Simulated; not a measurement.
# Simulated STM of Mo(110)-(rectangular two-atom cell)-Sb, longbridge site, part 4 of 4

Wanted: filled- and empty-state images of Mo(110)-(rectangular two-atom cell)-Sb, longbridge site.

Plane-wave DFT, PBE, built-in PAW (the session's first sound run).

So far, work function, upper face (eV): step 2 (relaxation, PBE) 4.70; step 3 (band densities for the images, PBE) 4.70; step 4 (another functional: hamiltonian.xc = "r2scan") 4.90; step 5 (another functional: hamiltonian.xc = "lda") 4.94.

## 7. The same run with other settings: basis.ecutwfc = "51.4 Ry"

Level of this step: plane-wave DFT, PBE, built-in PAW; Tersoff-Hamann images.

Another changed input: it repeats the earlier run that gave the images with basis.ecutwfc to 51.4 Ry; its output block differs too.

The input, input.yaml:

```yaml
crystal:
  lattice:
    - [4.4547727215, 0.0, 0.0]
    - [0.0, 3.15, 0.0]
    - [0.0, 0.0, 26.2213855392]
  atoms:
    - { symbol: Mo, position: [0.0, 0.0, 0.3241628856] }
    - { symbol: Mo, position: [0.5, 0.5, 0.3241628856] }
    - { symbol: Mo, position: [0.0, 0.5, 0.4091082962] }
    - { symbol: Mo, position: [0.5, 0.0, 0.4091082962] }
    - { symbol: Mo, position: [0.0, 0.0, 0.4936090602] }
    - { symbol: Mo, position: [0.5, 0.5, 0.4953563208] }
    - { symbol: Mo, position: [0.0, 0.5, 0.5767211046] }
    - { symbol: Mo, position: [0.5, 0.0, 0.5811731619] }
    - { symbol: Sb, position: [0.0, 0.0, 0.6640223354] }
kpoints:
  mp_grid: { grid: [14, 20, 1] }
hamiltonian:
  xc: pbe
scf:
  occupations: { method: fermi_dirac, width: 0.05 }
  convergence: { dr2_threshold: 1.0e-09 }
  n_extra_bands: 20
efield:
  axis: 3
  dipole_correction: true
  ramp_position: 0.97
  ramp_width: 0.06
output:
  band_densities: [{ e_range: [-0.7, 0] }, { e_range: [0, 0.7] }]
  write_potential: true
  write_density: true
  volumetric_format: npy
basis:
  ecutwfc: "51.4 Ry"
```

The run is started by

```console
dft run input.yaml --threads 4 --pin off --max-ram 6144MiB --backend cpu --events-out ev --progress --plain --runs-dir out
```

Numbers of over 12 decimals in the logs are rounded to 6 here.

The log of the run:

```text
[...]
Crystal: 9 atoms, lattice volume = 367.952 Å³
Basis set: ecut = 699.332627 eV, 15471 PW (Γ)
Bands: 84, of which v1, the nominal top of the filled ones, is band 64 counted from 1 (63 counted from 0)
Symmetry: 4 space group operations
[...]
k-points: 88 of 280
[...]
SCF iter   1: F=—  HF=-46129.595550 eV  |F-HF|=—  |Δ(HF+E_count)|=         —  Δρ=6.83e-3  dr2=5.20e0  ethr=1.77e-3  p=0.093 e·Å  D=4.55e-2 V/Å  ΔV_dip=-1.19 eV  dr2_dipole=3.13e0  V_vac-E_F(+/−)=3.70/4.89 eV  ⟨swp⟩=8.4  Hψ=34005  notcnv=0  defer=148
[...]
SCF iter  12: F=-46129.436479 eV  HF=-46129.436479 eV  |F-HF|=8.00e-11  |Δ(HF+E_count)|=   1.59e-9  Δρ=3.26e-7  dr2=8.23e-10  ethr=1.00e-12  p=-0.005 e·Å  D=-2.49e-3 V/Å  ΔV_dip=0.07 eV  dr2_dipole=3.07e-12  V_vac-E_F(+/−)=4.70/4.63 eV  ⟨swp⟩=11.6  Hψ=31071  notcnv=0
SCF 1 converged in 12 iterations: F = -46129.436479 eV  dr2 = 8.23e-10
[...]
SCF converged after 12 iterations
Free energy (F): -46129.436479 eV
[...]
Internal energy: -46129.386623 eV  (E = F + TS)
E sigma→0 (E₀):  -46129.411551 eV
Entropy (-TS):   -0.049856 eV (-5.540 meV/atom)
Fermi energy:    5.284422 eV
Dipole field:    D = -0.002490 V/Å  (p = -0.005063 e·Å, saw-weighted, corrected)
Work function:   Φ+ = 4.6981 eV   Φ− = 4.6328 eV
[...]
--- Band table (eV; the first three rows and the last of 88) ---
  k-point 0: bands = [... 60 lower, 4.7319, 5.6190, 5.6277, 5.8835, 6.0189, 6.3334, 6.4622, 6.4860, ... 16 higher]
  k-point 1: bands = [... 60 lower, 4.6646, 5.3171, 5.7789, 5.8634, 6.1400, 6.3712, 6.4312, 6.4984, ... 16 higher]
  k-point 2: bands = [... 60 lower, 4.6149, 4.9250, 5.6769, 5.9473, 6.2395, 6.3474, 6.4669, 6.5236, ... 16 higher]
  k-point 87: bands = [... 60 lower, 5.3649, 6.0609, 6.4210, 6.6299, 6.7120, 6.7412, 6.7750, 6.8372, ... 16 higher]
--- Band densities, each state counted as filled ---
  window                                       electrons  max residual (eV)  cut levels
  e_range: [-0.7, 0]                            4.692857             4.9e-6           0
  e_range: [0, 0.7]                             6.007143             4.7e-4           0
```

The job ended after 2.8 min (4 threads of Intel Xeon Platinum 8375C at 2.90GHz (Ice Lake), shared host; peak memory 5.8 GiB; 11 min of CPU time).

Numbers from this step:

- energy at zero smearing: -46129.4116 eV
- work function, upper face: 4.698 eV
- work function, lower face: 4.633 eV
- dipole along the normal: -0.005063 e·Å
- decay constant at -0.7 V: 1.268 Å⁻¹
- decay constant at +0.7 V: 1.152 Å⁻¹
- step between the vacuum levels: 0.06529 eV

Tip height over the top atom over a1 and a2. Constant current at the density 3.029e-05 e/Å^3, sample bias -0.7 V.

Values in Å, 12 rows by 16 columns, each cell a mean:
```
3.75 3.74 3.70 3.64 3.55 3.45 3.33 3.23 3.19 3.25 3.35 3.47 3.58 3.65 3.71 3.74
3.73 3.72 3.68 3.62 3.53 3.42 3.31 3.21 3.17 3.22 3.33 3.44 3.56 3.63 3.69 3.72
3.69 3.68 3.64 3.58 3.49 3.38 3.26 3.16 3.12 3.18 3.28 3.40 3.52 3.59 3.65 3.68
3.65 3.63 3.59 3.54 3.44 3.33 3.21 3.10 3.06 3.12 3.23 3.35 3.47 3.55 3.60 3.64
3.60 3.58 3.55 3.49 3.38 3.27 3.15 3.04 3.00 3.06 3.17 3.29 3.42 3.50 3.55 3.59
3.58 3.56 3.52 3.46 3.36 3.24 3.12 3.01 2.97 3.03 3.14 3.27 3.39 3.47 3.53 3.56
3.58 3.57 3.53 3.47 3.37 3.25 3.13 3.02 2.98 3.04 3.15 3.27 3.40 3.48 3.54 3.57
3.62 3.60 3.56 3.50 3.40 3.29 3.17 3.07 3.02 3.08 3.19 3.31 3.44 3.51 3.57 3.61
3.67 3.65 3.61 3.56 3.46 3.35 3.23 3.13 3.09 3.14 3.25 3.37 3.49 3.57 3.62 3.66
3.71 3.69 3.66 3.60 3.50 3.40 3.28 3.18 3.14 3.20 3.30 3.42 3.53 3.61 3.67 3.70
3.74 3.73 3.69 3.63 3.54 3.44 3.32 3.22 3.18 3.24 3.34 3.46 3.57 3.64 3.70 3.73
3.75 3.74 3.70 3.65 3.55 3.45 3.34 3.24 3.20 3.25 3.36 3.47 3.58 3.66 3.71 3.74
```
Columns: a1 from 0 to 0.95; rows upwards: a2 from 0 to 0.967.

Tip height over the top atom over a1 and a2. Constant current at the density 2.071e-05 e/Å^3, sample bias +0.7 V.

Values in Å, 12 rows by 16 columns, each cell a mean:
```
3.66 3.65 3.62 3.58 3.52 3.45 3.39 3.34 3.33 3.35 3.40 3.46 3.54 3.59 3.63 3.65
3.65 3.64 3.61 3.57 3.51 3.44 3.38 3.33 3.32 3.34 3.39 3.45 3.53 3.58 3.62 3.64
3.64 3.62 3.60 3.56 3.49 3.43 3.36 3.32 3.30 3.32 3.37 3.44 3.51 3.56 3.60 3.63
3.62 3.61 3.58 3.54 3.47 3.41 3.35 3.30 3.28 3.30 3.36 3.42 3.49 3.55 3.58 3.61
3.60 3.59 3.56 3.52 3.45 3.39 3.33 3.28 3.26 3.29 3.34 3.40 3.48 3.53 3.57 3.59
3.59 3.58 3.55 3.51 3.45 3.38 3.32 3.27 3.25 3.28 3.33 3.39 3.47 3.52 3.56 3.59
3.60 3.58 3.56 3.51 3.45 3.38 3.32 3.27 3.26 3.28 3.33 3.39 3.47 3.52 3.56 3.59
3.61 3.60 3.57 3.53 3.46 3.40 3.33 3.29 3.27 3.29 3.34 3.41 3.48 3.53 3.57 3.60
3.63 3.61 3.59 3.54 3.48 3.42 3.35 3.31 3.29 3.31 3.36 3.43 3.50 3.55 3.59 3.62
3.64 3.63 3.60 3.56 3.50 3.43 3.37 3.32 3.31 3.33 3.38 3.44 3.52 3.57 3.61 3.63
3.66 3.64 3.62 3.58 3.51 3.45 3.39 3.34 3.32 3.35 3.40 3.46 3.53 3.58 3.62 3.65
3.66 3.65 3.62 3.58 3.52 3.46 3.39 3.35 3.33 3.35 3.40 3.47 3.54 3.59 3.63 3.65
```
Columns: a1 from 0 to 0.95; rows upwards: a2 from 0 to 0.967.

```tsv
quantity	this run	earlier run	difference
work function, upper face (eV)	4.698	4.698	1.5e-4
work function, lower face (eV)	4.633	4.633	5.1e-5
dipole along the normal (e·Å)	-0.005063	-0.005055	-8.0e-6
decay constant at -0.7 V (Å⁻¹)	1.268	1.269	-8.3e-4
corrugation at -0.7 V, setpoint from 3.5 Å (Å)	0.8033	0.8015	0.0019
decay constant at +0.7 V (Å⁻¹)	1.152	1.153	-9.1e-4
corrugation at +0.7 V, setpoint from 3.5 Å (Å)	0.4144	0.4112	0.0032
```

Nothing in the table moves by 0.01 in its unit (for the dipole 0.5 % and 5e-5 e·Å).

## 8. Results

```json
{
  "work function": "4.70 eV",
  "filled states, sample bias -0.2 V, setpoint the mean density at 3.5 Å": "corrugation 0.92 Å, highest over Sb",
  "filled states, sample bias -0.7 V, setpoint the mean density at 3.5 Å": "corrugation 0.80 Å, highest over Sb",
  "filled states, sample bias -1.5 V, setpoint the mean density at 3.5 Å": "corrugation 0.68 Å, highest over Sb",
  "empty states, sample bias +0.2 V, setpoint the mean density at 3.5 Å": "corrugation 0.44 Å, highest over Sb",
  "empty states, sample bias +0.7 V, setpoint the mean density at 3.5 Å": "corrugation 0.41 Å, highest over Sb",
  "empty states, sample bias +1.5 V, setpoint the mean density at 3.5 Å": "corrugation 0.39 Å, highest over Sb"
}
```

**Reading.** The bright spots lie over Sb in the filled states and over Sb in the empty states, with corrugations from 0.39 to 0.92 Å. Between 3 and 5 Å the density falls as exp(−2κz) with κ from 1.10 to 1.29 Å⁻¹, so the current drops by a factor of 9.0 to 13 per ångström. The Tersoff-Hamann model takes an s-wave tip and leaves out forces between tip and sample. The in-plane cell was held at the value typed in, not relaxed. Spin-orbit coupling is left out, which matters for the bands of elements this heavy.

[Logs are printed without paths, hosts, clocks, repeated set-up lines and the standing remarks that a program may print on its own settings, such as how far it seeks lower states.]

[Hosts, paths, dates, database ids (printed as entryN), source tags and the programs' standing remarks are cut or masked in the printed files.]
